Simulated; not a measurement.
# The 3-layer 1T-HfS2 (AA) under a gate, part 2 of 3

How does the 3-layer 1T-HfS2 (AA) take up charge from its gate?

Plane-wave DFT, PBE-D3(BJ), built-in PAW.

So far. Step 2 (Relaxation): The lattice constant a goes from 3.640 to 3.610 Å.

### Step 3. Gated layer, added electrons 0

The slab is cut off from its images along the normal. A charged sheet stands for each gate, the layer takes the opposite charge, and a barrier ahead of the sheet keeps electrons from leaking to it. The uncharged case sets the zero; a dense mesh is needed because few carriers fill a small part of the zone.

The cell differs from the one that the last finished run ended in (c 62.236 → 60.074 Å).

The input, input.yaml:

```yaml
crystal:
  lattice:
    - [3.6098041442, 0.0, 0.0]
    - [-1.8049020721, 3.1261820916, 0.0]
    - [0.0, 0.0, 60.073538676]
  atoms:
    - { symbol: S, position: [0.6666666667, 0.3333333333, 0.3795348252] }
    - { symbol: Hf, position: [0.0, 0.0, 0.4038185855] }
    - { symbol: S, position: [0.3333333333, 0.6666666667, 0.4280478405] }
    - { symbol: S, position: [0.6666666667, 0.3333333333, 0.4757808819] }
    - { symbol: Hf, position: [0.0, 0.0, 0.5] }
    - { symbol: S, position: [0.3333333333, 0.6666666667, 0.5242191181] }
    - { symbol: S, position: [0.6666666667, 0.3333333333, 0.5719521595] }
    - { symbol: Hf, position: [0.0, 0.0, 0.5961814145] }
    - { symbol: S, position: [0.3333333333, 0.6666666667, 0.6204651748] }
  periodic: [true, true, false]
  symmetry: { detect: true }
kpoints:
  mp_grid: { grid: [48, 48, 1] }
  band_path:
    path: [[0, 0, 0], [0.5, 0, 0], [0.33333333, 0.33333333, 0], [0, 0, 0]]
    npoints: 16
hamiltonian:
  xc: pbe
  dispersion: d3bj
scf:
  occupations: { method: fermi_dirac, width: 0.02585 }
  convergence: { dr2_threshold: 1.0e-10 }
output:
  forces: true
  eigenvalues: true
  dos: { projected: true, e_range: [-3, 3], de: 0.01 }
  write_potential: true
  write_density: true
  volumetric_format: npy
  elf: true
external_charges:
  - { charge: 0, barrier: 10, axis: 3, height: 41.774, sigma: 0.25 }
```

Run with:

```
> dft run input.yaml --threads 8 --pin off --max-ram 12288MiB --backend cpu --events-out ev --progress --plain --runs-dir out
```

Numbers of over 12 decimals in the logs are rounded to 6 here.

What it wrote:

```text
[...]
Crystal: 9 atoms, lattice volume = 677.924 Å³
Basis set: ecut = 420 eV, 13089 PW (Γ), exchange–correlation on 50×50×810 points (8 copies of the dense FFT grid, shifted against one another)
Bands: 69, of which v1, the nominal top of the filled ones, is band 57 counted from 1 (56 counted from 0)
Symmetry: 6 space group operations
k-points: 217 of 2304 (time reversal used)
[...]
SCF iter   1: F=—  HF=-52593.192891 eV  |F-HF|=—  |Δ(HF+E_count)|=         —  Δρ=8.25e-4  dr2=8.32e-3  ethr=1.77e-3  ⟨swp⟩=13.6  Hψ=99525  notcnv=0  defer=158
[...]
SCF iter  14: F=-52593.195184 eV  HF=-52593.195184 eV  |F-HF|=1.46e-10  |Δ(HF+E_count)|=  2.47e-10  Δρ=4.01e-8  dr2=1.38e-11  ethr=1.00e-12  ⟨swp⟩=25.6  Hψ=137870  notcnv=0
SCF 1 converged in 14 iterations: F = -52593.195184 eV  dr2 = 1.38e-11
[...]
NSCF: frozen V_eff on 49 k-points
[...]
SCF converged after 14 iterations
Free energy (F): -52593.195184 eV
[...]
Internal energy: -52593.195184 eV  (E = F + TS)
E sigma→0 (E₀):  -52593.195184 eV
Fermi energy:    -5.769788 eV
[...]
--- Forces (eV/Å), atoms and charges each counted from 1 ---
  atom   1  S      0.00000000     0.00000000    -0.00002564
  atom   2  Hf    -0.00000000    -0.00000000     0.00005603
  atom   3  S      0.00000000    -0.00000000    -0.00071693
  atom   4  S      0.00000000     0.00000000     0.00091435
  atom   5  Hf    -0.00000000     0.00000000    -0.00000096
  atom   6  S      0.00000000    -0.00000000    -0.00091528
  atom   7  S      0.00000000     0.00000000     0.00070772
  atom   8  Hf     0.00000000     0.00000000    -0.00008853
  atom   9  S      0.00000000    -0.00000000    -0.00010708
  external charge   1     0.00000000     0.00000000     0.00017564
  max |Σ_I F_I| component, the external charges' with the atoms': 6.84e-7 eV/Å
--- Band table (eV; the first three rows and the last of 217) ---
  k-point 0: bands = [... 53 lower, -6.3543, -6.3543, -6.3073, -6.3073, -4.3111, -4.3111, -4.2819, -4.2819, ... 8 higher]
  k-point 1: bands = [... 53 lower, -6.3828, -6.3690, -6.3443, -6.3209, -4.3056, -4.2936, -4.2758, -4.2639, ... 8 higher]
  k-point 2: bands = [... 53 lower, -6.4570, -6.4112, -6.4101, -6.3605, -4.2942, -4.2627, -4.2470, -4.2424, ... 8 higher]
  k-point 216: bands = [... 53 lower, -8.1859, -8.1257, -8.1257, -7.9723, -3.5963, -3.5059, -3.4409, -2.8974, ... 8 higher]
```

Elapsed: 4.9 min, on 8 threads of Arm Neoverse V2, shared host; peak memory 6.5 GiB; 38 min of CPU time.

Reading the cycles: dr2 is the Hartree energy of the density residual (eV), the measure of convergence; HF is the Harris–Foulkes estimate of the energy, which meets the free energy F at convergence.

This step gave:

```yaml
gap_on_the_k_mesh: 1.091 eV
gap_along_the_path: 1.091 eV
smallest_direct_gap_along_the_path: 1.914 eV
gap_the_smaller_of_path_and_mesh: 1.091 eV
potential_beyond_the_upper_barrier_and_gate_less_the_barrier_from_the_fermi_level: 5.769 eV
```

Running mean over a fixed 2.5 Å (it still follows the layers) of the planar mean; beyond a gate it holds the 10 eV model barrier. The electron's electrostatic potential energy less the Fermi level by z:

```csv
z (Å),electron's electrostatic potential energy less the Fermi level (eV)
6,5.77
8,5.77
10,5.77
12,5.77
14,5.77
16,5.77
18,5.77
20,5.73
22,0.622
24,-7.95
26,-2.10
28,-0.685
30,-7.78
32,-1.01
34,-1.71
36,-7.98
38,0.268
40,5.73
42,11.4
44,15.8
46,15.8
48,15.8
50,15.8
52,15.8
54,15.8
56,15.8
```

The density of states has structure finer than the step of the table below, so its rows give means over 0.2 eV, whole bins alone (the curve runs from -3 to 2.54 eV). Peaks (eV: height): -2.95: 26.6, -2.85: 21.0, -2.73: 16.9, -2.43: 10.1, -1.89: 11.8, -1.49: 10.4, -1.04: 8.99.

The density of states by energy, zero at the Fermi level of the run, which the smearing sets inside the gap; means over each step:

```csv
energy (eV),density of states (states/eV a cell)
-2.8,14.2
-2.6,8.98
-2.4,6.51
-2.2,6.82
-2.0,7.72
-1.8,9.94
-1.6,8.55
-1.4,7.84
-1.2,4.59
-1.0,4.00
-0.8,2.13
-0.6,1.61
-0.4,0
-0.2,0
0.0,0
0.2,0
0.4,0
0.6,1.25
0.8,3.22
1.0,3.54
1.2,3.98
1.4,5.13
1.6,6.60
1.8,4.78
2.0,4.41
2.2,4.12
2.4,3.90
```

Projected DOS per atom over height of the atomic layer and energy from the Fermi level. Layers: S Hf S S Hf S S Hf S from below.

Ten even steps from '_' (0.00 states/eV) to '@' (1.99 states/eV), each cell a mean:
```
__==____==____==__
__++____++____++__
__++____++____++__
__##____##____##__
__**____##____**__
__==____==____==__
__==____==____==__
__::____::____::__
__________________
__________________
__________________
__________________
..__....__....__..
..__..::__::..__..
==__==::__::==__==
++__++++__++++__++
**..****..****..**
##..****..****..##
++..==++..++==..++
==..====::====..==
##--****--****--##
@@##@@##++##@@##@@
```
Columns: height of the atomic layer (Å) from 22.8 to 37.3 (not evenly spaced); rows upwards: energy from the Fermi level (eV) from -2.98 to 2.52.

Electronic bands along the path, in eV, zero at the Fermi level of the run, which the smearing sets inside the gap:

```csv
point,band 54,band 55,band 56,band 57,band 58,band 59,band 60,band 61
Γ,-0.58,-0.58,-0.54,-0.54,1.46,1.46,1.49,1.49
halfway,-1.41,-1.40,-1.16,-0.89,1.03,1.05,1.08,2.74
M,-1.77,-1.63,-1.54,-1.48,0.55,0.63,0.66,3.61
halfway,-2.37,-2.15,-1.96,-1.77,1.37,1.49,1.59,3.33
K,-2.42,-2.36,-2.36,-2.20,2.17,2.26,2.33,2.87
halfway,-2.16,-1.30,-1.19,-1.12,1.70,1.79,1.88,1.97
Γ,-0.58,-0.58,-0.54,-0.54,1.46,1.46,1.49,1.49
```

Valence density in the ca plane at fractional y = 0.000, with atoms of Hf within 0.2 Å of it. It is the smooth field of the valence electrons, not physical close to the nuclei.

Ten steps, logarithmic in the rise over the least value, from '0' (0 e/Å³) to '9' (30 e/Å³), each cell a mean:
```
00000000000000000000014798620000000001479862
00000000000000000000012465310000000001246531
00000000000000000000111121111100000011112111
00000000000000000001111101111110000111110111
00000000000000000001111101111110000111110111
00000000000000000001111111111100000111111111
00000000000000000000111233211000000011123321
00000000000000000000013677510000000001367741
00000000000000000000014899620000000001489962
```
Columns run along c (16.0 Å, from fractional 0.26 to 0.52 of the cell), rows up along a (3.6 Å). Atoms in or near the plane, at fractional coordinates: Hf at (0.40, 0.00), Hf at (0.50, 0.00).

ELF in the ca plane at fractional y = 0.000, with atoms of Hf within 0.2 Å of it. It is the smooth field of the valence electrons, not physical close to the nuclei.

Ten even steps from '0' (0.00) to '9' (0.83), each cell a mean:
```
00000000000000000000105999820100000011599972
00000000000000000023322577413320001332267742
00000000000000001357873211257752014786321125
00000000000000013579997422589973016899732268
00000000000000013689998523689984016999842368
00000000000000002478986211478873015888521147
00000000000000000235642344235641003564234323
00000000000000000011213899611210000121389961
00000000000000000000005999820000000001699982
```
Columns run along c (16.0 Å, from fractional 0.26 to 0.52 of the cell), rows up along a (3.6 Å). Atoms in or near the plane, at fractional coordinates: Hf at (0.40, 0.00), Hf at (0.50, 0.00).

Electrostatic potential energy in the ca plane at fractional y = 0.000, with atoms of Hf within 0.2 Å of it. With pseudopotentials it is smooth inside the atoms' cores, unlike the true potential.

Values in eV, 5 rows by 16 columns, each cell a mean:
```
  0   0   0   0   0   0  -1  -6 -35 -36  -6  -1  -1 -10 -40 -30
  0   0   0   0   0   0  -1  -5 -11 -12  -5  -1  -2  -6 -13 -10
  0   0   0   0   0   0  -2  -7  -5  -6  -7  -2  -3  -7  -5  -6
  0   0   0   0   0   0  -1  -5 -17 -17  -5  -1  -2  -6 -20 -14
  0   0   0   0   0   0  -1  -7 -39 -39  -7  -1  -1 -11 -43 -33
```
Columns run along c (16.0 Å, from fractional 0.26 to 0.52 of the cell; values clipped at the 3rd and 97th percentile), rows up along a (3.6 Å). Atoms in or near the plane, at fractional coordinates: Hf at (0.40, 0.00), Hf at (0.50, 0.00).

The gap, the smaller of path and mesh, is 1.091 eV.

### Step 4. Gated layer, added electrons 1×10¹³ per cm²

input.yaml: that of step 3 with these lines changed.

```diff
@@ -17,7 +17,5 @@
   symmetry: { detect: true }
+total_charge: -0.011285
 kpoints:
   mp_grid: { grid: [48, 48, 1] }
-  band_path:
-    path: [[0, 0, 0], [0.5, 0, 0], [0.33333333, 0.33333333, 0], [0, 0, 0]]
-    npoints: 16
 hamiltonian:
@@ -31,3 +29,2 @@
   eigenvalues: true
-  dos: { projected: true, e_range: [-3, 3], de: 0.01 }
   write_potential: true
@@ -35,4 +32,4 @@
   volumetric_format: npy
-  elf: true
 external_charges:
   - { charge: 0, barrier: 10, axis: 3, height: 41.774, sigma: 0.25 }
+  - { charge: 0.011285, axis: 3, height: 43.274, sigma: 0.5 }
```

What it wrote:

```text
[...]
Crystal: 9 atoms, lattice volume = 677.924 Å³
Basis set: ecut = 420 eV, 13089 PW (Γ), exchange–correlation on 50×50×810 points (8 copies of the dense FFT grid, shifted against one another)
Bands: 69, of which v1, the nominal top of the filled ones, is band 57 counted from 1 (56 counted from 0)
Symmetry: 6 space group operations
k-points: 217 of 2304 (time reversal used)
[...]
SCF iter   1: F=—  HF=-52595.846676 eV  |F-HF|=—  |Δ(HF+E_count)|=         —  Δρ=2.89e-2  dr2=8.90e0  ethr=3.10e-3  ⟨swp⟩=13.2  Hψ=96817  notcnv=0  defer=22
[...]
SCF iter  17: F=-52593.249391 eV  HF=-52593.249391 eV  |F-HF|=2.17e-9  |Δ(HF+E_count)|=  5.24e-10  Δρ=7.18e-8  dr2=3.57e-11  ethr=1.00e-12  ⟨swp⟩=25.9  Hψ=145507  notcnv=0
SCF 1 converged in 17 iterations: F = -52593.249391 eV  dr2 = 3.57e-11
[...]
SCF converged after 17 iterations
Free energy (F): -52593.249391 eV
[...]
Internal energy: -52593.248483 eV  (E = F + TS)
E sigma→0 (E₀):  -52593.248937 eV
Entropy (-TS):   -0.000908 eV (-0.101 meV/atom)
Fermi energy:    -4.780012 eV
[...]
--- Forces (eV/Å), atoms and charges each counted from 1 ---
  atom   1  S      0.00000000     0.00000000     0.00028357
  atom   2  Hf     0.00000000    -0.00000000    -0.00223441
  atom   3  S      0.00000000    -0.00000000     0.00132048
  atom   4  S      0.00000000     0.00000000     0.00437033
  atom   5  Hf    -0.00000000     0.00000000    -0.01307346
  atom   6  S      0.00000000    -0.00000000     0.00885193
  atom   7  S      0.00000000     0.00000000     0.01526467
  atom   8  Hf    -0.00000000     0.00000000    -0.04803985
  atom   9  S      0.00000000    -0.00000000     0.03405868
  external charge   1     0.00000000     0.00000000     0.00021916
  external charge   2     0.00000000     0.00000000    -0.00102099
  max |Σ_I F_I| component, the external charges' with the atoms': 1.03e-7 eV/Å
--- Band table (eV; the first three rows and the last of 217) ---
  k-point 0: bands = [... 53 lower, -5.9004, -5.9004, -5.8254, -5.8254, -3.8660, -3.8660, -3.8151, -3.8151, ... 8 higher]
  k-point 1: bands = [... 53 lower, -5.9293, -5.9150, -5.8617, -5.8393, -3.8602, -3.8482, -3.8091, -3.7973, ... 8 higher]
  k-point 2: bands = [... 53 lower, -5.9857, -5.9569, -5.9379, -5.8792, -3.8480, -3.7966, -3.7963, -3.7564, ... 8 higher]
  k-point 216: bands = [... 53 lower, -7.7298, -7.6577, -7.6448, -7.4991, -3.1341, -3.0463, -2.9602, -2.4365, ... 8 higher]
```

It took 5 min on 8 threads; peak memory 6.5 GiB; 40 min of CPU time.

This step gave:

```yaml
energy_at_zero_smearing: -52593.2489 eV
potential_beyond_the_upper_barrier_and_gate_less_the_barrier_from_the_fermi_level: 4.280 eV
```

Against the uncharged case this takes +1.49 V.

### Step 5. Gated layer, added electrons -1×10¹³ per cm²

input.yaml: that of step 4 with these lines changed.

```diff
@@ -17,3 +17,3 @@
   symmetry: { detect: true }
-total_charge: -0.011285
+total_charge: 0.011285
 kpoints:
@@ -34,2 +34,2 @@
   - { charge: 0, barrier: 10, axis: 3, height: 41.774, sigma: 0.25 }
-  - { charge: 0.011285, axis: 3, height: 43.274, sigma: 0.5 }
+  - { charge: -0.011285, axis: 3, height: 43.274, sigma: 0.5 }
```

What it wrote:

```text
[...]
Crystal: 9 atoms, lattice volume = 677.924 Å³
Basis set: ecut = 420 eV, 13089 PW (Γ), exchange–correlation on 50×50×810 points (8 copies of the dense FFT grid, shifted against one another)
Bands: 69, of which v1, the nominal top of the filled ones, is band 57 counted from 1 (56 counted from 0)
Symmetry: 6 space group operations
k-points: 217 of 2304 (time reversal used)
[...]
--- Band table (eV; the first three rows and the last of 217) ---
  k-point 0: bands = [... 53 lower, -6.8319, -6.8319, -6.7510, -6.7510, -4.7983, -4.7983, -4.7707, -4.7707, ... 8 higher]
  k-point 1: bands = [... 53 lower, -6.8618, -6.8462, -6.7869, -6.7651, -4.7927, -4.7807, -4.7641, -4.7525, ... 8 higher]
  k-point 2: bands = [... 53 lower, -6.9204, -6.8875, -6.8655, -6.8056, -4.7810, -4.7500, -4.7294, -4.7000, ... 8 higher]
  k-point 216: bands = [... 53 lower, -8.6466, -8.5973, -8.5718, -8.4369, -4.0766, -3.9762, -3.8908, -3.3779, ... 8 higher]
[key lines of the parts left out:]
SCF converged after 17 iterations
Free energy (F): -52593.119168 eV
Fermi energy:    -6.760785 eV
```

The job ended after 5.1 min (8 threads; peak memory 6.5 GiB; 40 min of CPU time).

Against the uncharged case this takes -1.50 V.

### Step 6. Gated layer, added electrons 3×10¹³ per cm²

input.yaml: that of step 5 with these lines changed.

```diff
@@ -17,3 +17,3 @@
   symmetry: { detect: true }
-total_charge: 0.011285
+total_charge: -0.033855
 kpoints:
@@ -34,2 +34,2 @@
   - { charge: 0, barrier: 10, axis: 3, height: 41.774, sigma: 0.25 }
-  - { charge: -0.011285, axis: 3, height: 43.274, sigma: 0.5 }
+  - { charge: 0.033855, axis: 3, height: 43.274, sigma: 0.5 }
```

What it wrote:

```text
[...]
Crystal: 9 atoms, lattice volume = 677.924 Å³
Basis set: ecut = 420 eV, 13089 PW (Γ), exchange–correlation on 50×50×810 points (8 copies of the dense FFT grid, shifted against one another)
Bands: 69, of which v1, the nominal top of the filled ones, is band 57 counted from 1 (56 counted from 0)
Symmetry: 6 space group operations
k-points: 217 of 2304 (time reversal used)
[...]
--- Band table (eV; the first three rows and the last of 217) ---
  k-point 0: bands = [... 53 lower, -4.9833, -4.9833, -4.8945, -4.8945, -2.9709, -2.9709, -2.8859, -2.8859, ... 8 higher]
  k-point 1: bands = [... 53 lower, -5.0140, -4.9979, -4.9307, -4.9084, -2.9651, -2.9531, -2.8800, -2.8681, ... 8 higher]
  k-point 2: bands = [... 53 lower, -5.0650, -5.0402, -5.0145, -4.9486, -2.9530, -2.9015, -2.8675, -2.8233, ... 8 higher]
  k-point 216: bands = [... 53 lower, -6.8221, -6.7349, -6.7161, -6.5753, -2.2285, -2.1264, -2.0301, -1.5291, ... 8 higher]
[key lines of the parts left out:]
SCF converged after 17 iterations
Free energy (F): -52593.327086 eV
Fermi energy:    -3.844905 eV
```

Wall time 5.3 min (8 threads); peak memory 6.5 GiB.

Against the uncharged case this takes +3.36 V.

### Step 7. Gated layer, added electrons -3×10¹³ per cm²

input.yaml: that of step 6 with these lines changed.

```diff
@@ -17,3 +17,3 @@
   symmetry: { detect: true }
-total_charge: -0.033855
+total_charge: 0.033855
 kpoints:
@@ -34,2 +34,2 @@
   - { charge: 0, barrier: 10, axis: 3, height: 41.774, sigma: 0.25 }
-  - { charge: 0.033855, axis: 3, height: 43.274, sigma: 0.5 }
+  - { charge: -0.033855, axis: 3, height: 43.274, sigma: 0.5 }
```

What it wrote:

```text
[...]
Crystal: 9 atoms, lattice volume = 677.924 Å³
Basis set: ecut = 420 eV, 13089 PW (Γ), exchange–correlation on 50×50×810 points (8 copies of the dense FFT grid, shifted against one another)
Bands: 69, of which v1, the nominal top of the filled ones, is band 57 counted from 1 (56 counted from 0)
Symmetry: 6 space group operations
k-points: 217 of 2304 (time reversal used)
[...]
--- Band table (eV; the first three rows and the last of 217) ---
  k-point 0: bands = [... 53 lower, -7.7866, -7.7866, -7.6404, -7.6404, -5.7583, -5.7583, -5.7251, -5.7251, ... 8 higher]
  k-point 1: bands = [... 53 lower, -7.8138, -7.8008, -7.6762, -7.6547, -5.7526, -5.7406, -5.7185, -5.7069, ... 8 higher]
  k-point 2: bands = [... 53 lower, -7.8434, -7.8416, -7.7658, -7.6958, -5.7407, -5.7045, -5.6891, -5.6546, ... 8 higher]
  k-point 216: bands = [... 53 lower, -9.5759, -9.5232, -9.4458, -9.3541, -5.0302, -4.9254, -4.7810, -4.3292, ... 8 higher]
[key lines of the parts left out:]
SCF converged after 17 iterations
Free energy (F): -52592.935791 eV
Fermi energy:    -7.712849 eV
```

Elapsed: 5.2 min, on 8 threads; peak memory 6.6 GiB; 41 min of CPU time.

Against the uncharged case this takes -3.41 V.

[end of part 2 of 3]

[Logs are printed without paths, hosts, clocks, repeated set-up lines and the standing remarks that a program may print on its own settings, such as how far it seeks lower states.]

[Hosts, paths, dates, database ids (printed as entryN), source tags and the programs' standing remarks are cut or masked in the printed files.]

[Maps of the electrostatic potential energy from the program leave out the sawtooth potential of an applied field or a dipole correction, so their vacuum need not be flat; planar profiles and work functions include it.]
